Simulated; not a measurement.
Computed results, one entry a study.

### Al2SSe monolayer in a perpendicular field

The cell holds 4 atoms: 1 Se, 2 Al and 1 S. Cell: a = 3.640 Å, b = 3.640 Å, c = 22.818 Å, α = 90.0°, β = 90.0°, γ = 120.0°. Vacuum lies along c.

```yaml
method: plane-wave DFT, PBE-D3(BJ), built-in PAW (and 1 further level or step)
program: unnamed code
settings_of_one_run: cutoff 420 eV, 18×18×1 k-mesh, smearing width 0.02585 eV, 1 layers, stack Al2SSe monolayer
cost: 4 runs, 58 s in all on 2 threads of Intel Xeon 6975P-C (Granite Rapids), shared host (the runs of this entry)
notes: The program’s warnings: xc potential rough in thin density. Semilocal functionals give gaps that are too small, and excitons are not included. Spin-orbit coupling is left out.
gap_without_field: 2.06 eV
ionisation_energy_upper_face: 6.07 eV
electron_affinity_upper_face: 4.01 eV
step_between_the_vacuum_levels: 0.0699 eV
equivalent_conductor_thickness_atoms_held: 6.52 Å
```

The induced dipole equals that of a perfect conductor 6.52 Å thick, while the outer atoms lie 4.82 Å apart; an out-of-plane ε follows only once a thickness t is chosen, by 1 − 1/ε = 6.52 Å / t. The two faces differ: the vacuum level above lies 0.07 eV higher than the one below.

[Logs are printed without paths, hosts, clocks, repeated set-up lines and the standing remarks that a program may print on its own settings, such as how far it seeks lower states.]

[Hosts, paths, dates, database ids (printed as entryN), source tags and the programs' standing remarks are cut or masked in the printed files.]

[Maps of the electrostatic potential energy from the program leave out the sawtooth potential of an applied field or a dipole correction, so their vacuum need not be flat; planar profiles and work functions include it.]
